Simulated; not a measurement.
## SnGe (model cell, started as rocksalt type): from the cell to its phonons

Task: relax SnGe (model cell, started as rocksalt type), then find its harmonic phonons.

Program: an electronic-structure code. Level of theory: DFT PBEsol, scalar-relativistic, plane waves, PAW; PAW set soft_1. Results are calculated unless marked as measured.

Report form: the programs' logs are mostly left out.

The structure was built from a prototype and need not be the compound's stable phase.

### Step 1. Starting point

Symmetry: Fm-3m, No. 225, cubic system. Conventional cell: a = 5.460 Å, b = 5.460 Å, c = 5.460 Å, α = 90.00°, β = 90.00°, γ = 90.00°. Nearest to Ge lie 6 Sn at 2.73 Å. Sn has 6 Ge at 2.73 Å nearest. Farther neighbours are not listed.

### Step 2. Coarse relaxation

The start is far from rest, so a relaxation with loose tolerances brings it close first.

input.yaml

```yaml
crystal:
  lattice:
    - [0.0, 2.73, 2.73]
    - [2.73, 0.0, 2.73]
    - [2.73, 2.73, 0.0]
  atoms:
    - { symbol: Ge, position: [0.0, 0.0, 0.0] }
    - { symbol: Sn, position: [0.5, 0.5, 0.5] }
kpoints:
  mp_grid: { grid: [6, 6, 6] }
hamiltonian:
  xc: pbesol
  pseudopotentials: { kind: paw, paw: { folder: soft_1 }, xc_functional: pbe }
scf:
  occupations: { method: gaussian, width: 0.1 }
output:
  forces: true
  stress: true
  eigenvalues: true
relax:
  adjacent_minimum: "off"
  f_tol: 0.05
  max_steps: 80
  cell: { stress_tol: 0.5 }
```

Launch:

```
> dft run input.yaml --threads 4 --pin off --max-ram 10240MiB --backend cpu --events-out ev --progress --plain --runs-dir out
```

It took 1 s on 4 threads of Arm Neoverse V2, shared host; peak memory 0.32 GiB; 3.1 s of CPU time.

Step by step:

```csv
step,energy less that of the first step (eV),largest force component (eV/Å),pressure (GPa),volume (Å³)
1,0.0000,0.0000,12.07,40.69
2,-0.1988,0.0000,-0.26,46.94
3*,-0.1997,0.0000,-0.25,46.94
```

Relaxation steps marked * repeat the geometry before them on a plane-wave basis chosen anew for their cell, so energy and pressure can jump there.

The run keeps the 48 symmetry operations that it works with, so distortions that break them were not tested.

```csv
"conventional cell, symmetrised",before,after,change
a (Å),5.460,5.726,+4.9 %
b (Å),5.460,5.726,+4.9 %
c (Å),5.460,5.726,+4.9 %
volume (Å³/atom),20.35,23.47,+15.3 %
```

The relaxed structure:

```xyz
2
Lattice="0.0000 2.8631 2.8631 2.8631 0.0000 2.8631 2.8631 2.8631 0.0000" Properties=species:S:1:pos:R:3 pbc="T T T"
Ge    0.0000    0.0000    0.0000
Sn    2.8631    2.8631    2.8631
```

This step gave:

| Item | Value |
| --- | --- |
| pressure | -0.2466 GPa |
| volume per atom | 23.47 Å³ |
| gap on the k-mesh | 0 eV |

In this step the volume went from 20.35 to 23.47 Å³/atom.

### Step 3. Bringing the structure to rest

The cell and atoms are relaxed, since residual forces and stress would shift the frequencies.

input.yaml, the sections that differ from step 2:

```yaml
crystal:
  lattice:
    - [0.0, 2.8630875, 2.8630875]
    - [2.8630875, 0.0, 2.8630875]
    - [2.8630875, 2.8630875, 0.0]
  atoms:
    - { symbol: Ge, position: [0.0, 0.0, 0.0] }
    - { symbol: Sn, position: [0.5, 0.5, 0.5] }
kpoints:
  mp_grid: { grid: [12, 12, 12] }
relax:
  adjacent_minimum: "off"
  f_tol: 0.005
  max_steps: 80
  cell: { stress_tol: 0.05 }
# hamiltonian, scf, output: as in step 2
```

The job ended after 3.2 s (4 threads; peak memory 0.4 GiB).

The steps of the relaxation:

```csv
step,energy less that of the first step (eV),largest force component (eV/Å),pressure (GPa),volume (Å³)
1,0.0000,0.0000,-0.73,46.94
2,-0.0007,0.0000,0.53,46.04
3,-0.0013,0.0000,-0.01,46.41
4*,-0.0012,0.0000,-0.01,46.41
```

Relaxation steps marked * repeat the geometry before them on a plane-wave basis chosen anew for their cell, so energy and pressure can jump there.

Forces are held to the 48 operations that the run works with; a distortion that breaks them can't arise in this run.

```csv
"conventional cell, symmetrised",before,after,change
a (Å),5.726,5.705,-0.4 %
b (Å),5.726,5.705,-0.4 %
c (Å),5.726,5.705,-0.4 %
volume (Å³/atom),23.47,23.21,-1.1 %
```

The relaxed structure:

```cif
data_structure
_symmetry_space_group_name_H-M 'P 1'
_symmetry_Int_Tables_number 1
_cell_length_a 4.0339
_cell_length_b 4.0339
_cell_length_c 4.0339
_cell_angle_alpha 60.000
_cell_angle_beta 60.000
_cell_angle_gamma 60.000
_cell_volume 46.41
loop_
_atom_site_label
_atom_site_type_symbol
_atom_site_fract_x
_atom_site_fract_y
_atom_site_fract_z
_atom_site_occupancy
Ge1 Ge 0.00000 0.00000 0.00000 1
Sn2 Sn 0.50000 0.50000 0.50000 1
```

Numbers from this step:

| Property | Result |
| --- | --- |
| pressure | -0.01167 GPa |
| volume per atom | 23.21 Å³ |

In this step the volume went from 23.47 to 23.21 Å³/atom.

### Step 4. Tight relaxation

Phonons need a cell at rest on their own settings, so the relaxation is repeated with tight tolerances on forces and stress on the k mesh and occupations of the first response run.

input.yaml, the sections that differ from step 3:

```yaml
crystal:
  lattice:
    - [0.0, 2.8523912626, 2.8523912626]
    - [2.8523912626, 0.0, 2.8523912626]
    - [2.8523912626, 2.8523912626, 0.0]
  atoms:
    - { symbol: Ge, position: [0.0, 0.0, 0.0] }
    - { symbol: Sn, position: [0.5, 0.5, 0.5] }
scf:
  occupations: { method: methfessel_paxton, width: 0.2 }
relax:
  adjacent_minimum: "off"
  f_tol: 0.001
  max_steps: 60
  cell: { stress_tol: 0.01 }
# kpoints, hamiltonian, output: as in step 3
```

Run time: 2.5 s. Hardware: 4 threads; peak memory 0.39 GiB.

Little changed from the start: no atom moved by 0.005 Å and no cell edge by 0.1 %.

This step gave:

- pressure: 0.009032 GPa
- volume per atom: 23.20 Å³

The forces vanish by symmetry and the pressure is 0.009 GPa, within the tolerances set. The cell now holds 23.20 Å³/atom.

### Step 5. Linear response at the zone centre

The zone centre comes first: it holds the modes that light can see, as far as symmetry allows. No field response is asked, since the mesh shows no gap.

input.yaml, the sections that differ from step 4:

```yaml
crystal:
  lattice:
    - [0.0, 2.8520754066, 2.8520754066]
    - [2.8520754066, 0.0, 2.8520754066]
    - [2.8520754066, 2.8520754066, 0.0]
  atoms:
    - { symbol: Ge, position: [0.0, 0.0, 0.0] }
    - { symbol: Sn, position: [0.5, 0.5, 0.5] }
output:
  eigenvalues: true
phonons:
  method: dfpt
# kpoints, hamiltonian, scf: as in step 4
# relax: removed
```

Elapsed: 9.2 s, on 4 threads; peak memory 0.68 GiB.

Numbers from this step:

| Property | Result |
| --- | --- |
| sum-rule residual before enforcement | 1.52e-5 eV/Å² |
| point group | m-3m |
| highest optical mode at the zone centre (no LO-TO term) | 137.2 cm⁻¹ |
| lowest optical zone-centre mode | 137.2 cm⁻¹ |

Patterns of degenerate modes are one choice out of their space. The modes at Γ (shares of kinetic energy by element, %):

```csv
mode,frequency (cm⁻¹),symmetry,Ge %,Sn %
1,0.0,acoustic,38,62
2,0.0,acoustic,38,62
3,0.0,acoustic,38,62
4,137.2,T1u,62,38
5,137.2,T1u,62,38
6,137.2,T1u,62,38
```

Displacements in mode 4 (137.2 cm⁻¹), the largest set to 1:
```
Ge1  0.00  0.00  1.00
Sn2  0.00  0.00 -0.61
```

Before it was imposed, the acoustic sum rule was missed by 1.5e-5 eV/Å². Small misses are needed for a sound result but don't prove that mesh and cutoff are converged. The lowest optical mode is real, 137 cm⁻¹.

### Step 6. The dispersion

Stability and thermal properties need the whole zone. Linear response on a 4×4×4 q mesh gives force constants as far as a supercell of that size would.

Edit input.yaml of step 5 so:

```diff
@@ -19 +19,8 @@
   method: dfpt
+  qmesh: [4, 4, 4]
+  temperatures: { t_max: 1000, t_step: 50 }
+  qpath:
+    path:
+      - [[0.0, 0.0, 0.0], [0.5, 0.0, 0.5], [0.625, 0.25, 0.625]]
+      - [[0.375, 0.375, 0.75], [0.0, 0.0, 0.0], [0.5, 0.5, 0.5], [0.5, 0.25, 0.75], [0.5, 0.0, 0.5]]
+    npoints: 10
```

The job ended after 4.5 min (4 threads; peak memory 3.4 GiB; 18 min of CPU time).

Numbers from this step:

```
sum-rule residual before enforcement                    : 1.48e-5 eV/Å²
lowest frequency on the path                            : -18.60 cm⁻¹
highest frequency on the path or at a solved wavevector : 158.7 cm⁻¹
lowest mode on the q mesh (acoustic modes at Γ apart)   : -11.47 cm⁻¹
```

Frequencies (cm⁻¹) solved at each irreducible wavevector; negative means imaginary. Frequencies by wavevector, by row:

```csv
q in reciprocal lattice units,star,mode 1,mode 2,mode 3,mode 4,mode 5,mode 6
0 0 0,1,0,0,0,137.2,137.2,137.2
0 0 0.25,8,57.2,57.2,77.8,102.5,102.5,108.7
0 0 -0.5,4,91.5,91.5,108.5,108.5,115.8,129.4
0 0.25 0.25,6,12.3,12.3,95.2,109,142.9,142.9
0 0.25 -0.5,24,56.1,68.4,74,126.3,133.5,148.8
0 0.25 -0.25,12,35.8,78.7,103.1,103.1,120.2,138.2
0 -0.5 -0.5,3,-11.5,-11.5,37.9,153.6,153.6,153.6
0.25 -0.5 -0.25,6,37.3,37.3,97.7,120.3,147.5,147.5
```

Interpolated from a 4×4×4 q mesh. The phonon branches at the labelled points (cm⁻¹):

```csv
point,branch 1,branch 2,branch 3,branch 4,branch 5,branch 6
Γ,0,0,0,137,137,137
halfway,12,12,95,109,143,143
X,-12,-12,38,154,154,154
halfway,30,38,38,145,147,156
U,39,57,75,126,134,159
jump to K,39,57,75,126,134,159
halfway,30,81,89,92,110,126
Γ,0,0,0,137,137,137
halfway,57,57,78,102,102,109
L,92,92,109,109,116,129
halfway,66,70,99,111,138,140
W,37,37,98,120,148,148
halfway,16,39,65,139,143,157
X,-12,-12,38,154,154,154
```

The phonon density of states has structure finer than the step of the table below, so its rows give means over 5 cm⁻¹, whole bins alone (the curve runs from -19 to 159 cm⁻¹). Peaks (cm⁻¹: height): 41.0: 0.0425, 81.0: 0.0589, 87.0: 0.0583, 97.0: 0.0513, 111.0: 0.0619, 131.0: 0.0718, 141.0: 0.0732.

Tetrahedra on a 20×20×20 mesh, mean over bins of 2 cm-1. Interpolated from a 4×4×4 q mesh. Table of phonon density of states by wavenumber; means over each step:

```csv
wavenumber (cm⁻¹),phonon density of states (1/cm⁻¹/cell)
-15,0.00160
-10,0.00218
-5,0.00245
0,0.00285
5,0.00365
10,0.00546
15,0.00921
20,0.0158
25,0.0187
30,0.0220
35,0.0275
40,0.0386
45,0.0342
50,0.0310
55,0.0307
60,0.0315
65,0.0334
70,0.0366
75,0.0441
80,0.0536
85,0.0508
90,0.0407
95,0.0392
100,0.0413
105,0.0302
110,0.0490
115,0.0531
120,0.0536
125,0.0627
130,0.0704
135,0.0647
140,0.0672
145,0.0567
150,0.0433
155,0.0286
```

The partial phonon density of states has structure finer than the step of the table below, so its rows give means over 10 cm⁻¹, whole bins alone (the curve runs from -28.6 to 173 cm⁻¹). Peaks (cm⁻¹: height): Ge 127.3: 0.0490; Sn 41.1: 0.0260, 81.7: 0.0430, 96.9: 0.0304, 142.5: 0.0244.

Phonopy on the run's constants, 17x17x17 mesh, Gaussian sigma 2.0 cm-1. Interpolated from a 4×4×4 q mesh. Partial phonon density of states against wavenumber; means over each step; values in 1/cm⁻¹/cell:

```csv
wavenumber (cm⁻¹),Ge,Sn
-20,4.6e-4,6.8e-4
-10,9.8e-4,0.00148
0,5.8e-4,8.9e-4
10,0.00267,0.00415
20,0.0056,0.00905
30,0.00877,0.0142
40,0.0129,0.0218
50,0.0111,0.0193
60,0.0111,0.0202
70,0.0124,0.0257
80,0.0137,0.0372
90,0.0127,0.0294
100,0.0154,0.0239
110,0.0330,0.0135
120,0.0382,0.0157
130,0.0461,0.0210
140,0.0416,0.0230
150,0.0273,0.0158
160,0.00554,0.00313
```

Second derivatives of the energy by pair, one row for each kind of neighbour of each atom listed. Each entry sums the pair over the periodic images of the supercell that the q mesh stands for, and in a polar crystal it holds the long-range dipole part too. Force constants by pair, by row:

```csv
atom,neighbour,distance (Å),third of the trace (eV/Å²),along the pair's line (eV/Å²)
Ge1,itself,0,3.382,–
Ge1,Sn,2.852,-0.3776,-1.538
Ge1,Ge,4.033,-0.1082,-0.2707
Ge1,Sn,4.94,0.0355,0.0611
Ge1,Ge,5.704,0.0281,0.0565
Ge1,Sn,6.377,-0.0282,-0.049
Ge1,Ge,6.986,0.0062,0.0144
Sn2,itself,0,3.841,–
Sn2,Ge,2.852,-0.3776,-1.538
Sn2,Sn,4.033,-0.1119,-0.2935
Sn2,Ge,4.94,0.0355,0.0611
Sn2,Sn,5.704,-0.032,-0.1217
Sn2,Ge,6.377,-0.0282,-0.049
Sn2,Sn,6.986,-0.0079,0.0017
```

Symmetry leaves 8 wavevectors to solve. The lowest mode among them, the acoustic zeros apart, lies at q = (0, -0.5, -0.5) and is imaginary, 11.5i cm⁻¹, so the energy falls along it. Between them the interpolated path dips to 19i cm⁻¹.

### Step 7. Isotope substitution, element Ge, natural mass 72.63 amu

An isotope changes the mass and not the force constants, so no new electronic calculation is needed; the shifts show which modes move this element.

The same force constants with the mass of Ge changed from 72.630 to 75.921 u (phonopy, no LO-TO term). Both lists are sorted by frequency; levels can cross, so a row need not hold one and the same mode. Modes under 3 cm⁻¹ are left out. Isotope shifts, by row:

```csv
q,rank,natural mass (cm⁻¹),changed mass (cm⁻¹)
0 0 0,4,137.2,135.4
0 0 0,5,137.2,135.4
0 0 0,6,137.2,135.4
0 0 0.25,1,57.21,56.76
0 0 0.25,2,57.21,56.76
0 0 0.25,3,77.83,77.54
0 0 0.25,4,102.5,101.1
0 0 0.25,5,102.5,101.1
0 0 0.25,6,108.7,106.7
0 0 -0.5,1,91.52,91.52
0 0 -0.5,2,91.52,91.52
0 0 -0.5,3,108.5,106.2
0 0 -0.5,4,108.5,106.2
0 0 -0.5,5,115.8,115.8
0 0 -0.5,6,129.4,126.6
0 0.25 0.25,1,12.26,12.15
0 0.25 0.25,2,12.26,12.15
0 0.25 0.25,3,95.19,94.59
0 0.25 0.25,4,109,107.3
0 0.25 0.25,5,142.9,141
0 0.25 0.25,6,142.9,141
```

A mode of this element alone would shift by -2.19 %. The highest zone-centre frequency without the field goes from 137.2 to 135.4 cm⁻¹ (-1.4 %). The product of the frequency ratios over all optical modes at Γ is 0.960; the product rule, (m/m′)^(3k/2) (M′/M)^(3/2) with k = 1 such atoms and M the mass of the cell, gives 0.960.

### Step 8. Another isotope, element Sn, natural mass 118.71 amu

The same for Sn, from 118.71 to 123.91 u.

A mode of this element alone would shift by -2.12 %. The highest zone-centre frequency without the field goes from 137.2 to 136.2 cm⁻¹ (-0.8 %). The product of the frequency ratios over all optical modes at Γ is 0.976; the product rule, (m/m′)^(3k/2) (M′/M)^(3/2) with k = 1 such atoms and M the mass of the cell, gives 0.976.

### Step 9. What came out

```
space group after relaxation (within 0.01 Å)            : Fm-3m
volume per atom                                         : 23.2 Å³
electronic character                                    : no gap on this mesh
highest optical mode at the zone centre (no LO-TO term) : 137 cm⁻¹
lowest optical zone-centre mode                         : 137 cm⁻¹
lowest mode on the q mesh (acoustic modes at Γ apart)   : -11.5 cm⁻¹
highest frequency on the path or at a solved wavevector : 159 cm⁻¹
imaginary modes on the 4×4×4 q mesh                     : yes
```

What this shows: Modes are clearly imaginary (beyond 10i cm⁻¹) at 1 of the 8 irreducible wavevectors, most at q = (0, -0.5, -0.5) (11.5i cm⁻¹), so this structure is not a minimum of the energy. The optical modes at Γ form one degenerate level at 137 cm⁻¹. With no gap, or one that is small against the smearing, the frequencies hang on the k mesh and the smearing, most of all near Kohn anomalies. Spin-orbit coupling is left out, which can matter for the heavy elements here. The PAW files were made for PBE and serve the other functionals too. The starting cell was built on a prototype and not taken from a measurement, so the phase need not exist. These are harmonic frequencies at zero temperature: anharmonic shifts, linewidths and thermal expansion are left out.

[Logs are printed without paths, hosts, clocks, repeated set-up lines and the standing remarks that a program may print on its own settings, such as how far it seeks lower states.]

[Hosts, paths, dates, database ids (printed as entryN), source tags and the programs' standing remarks are cut or masked in the printed files.]
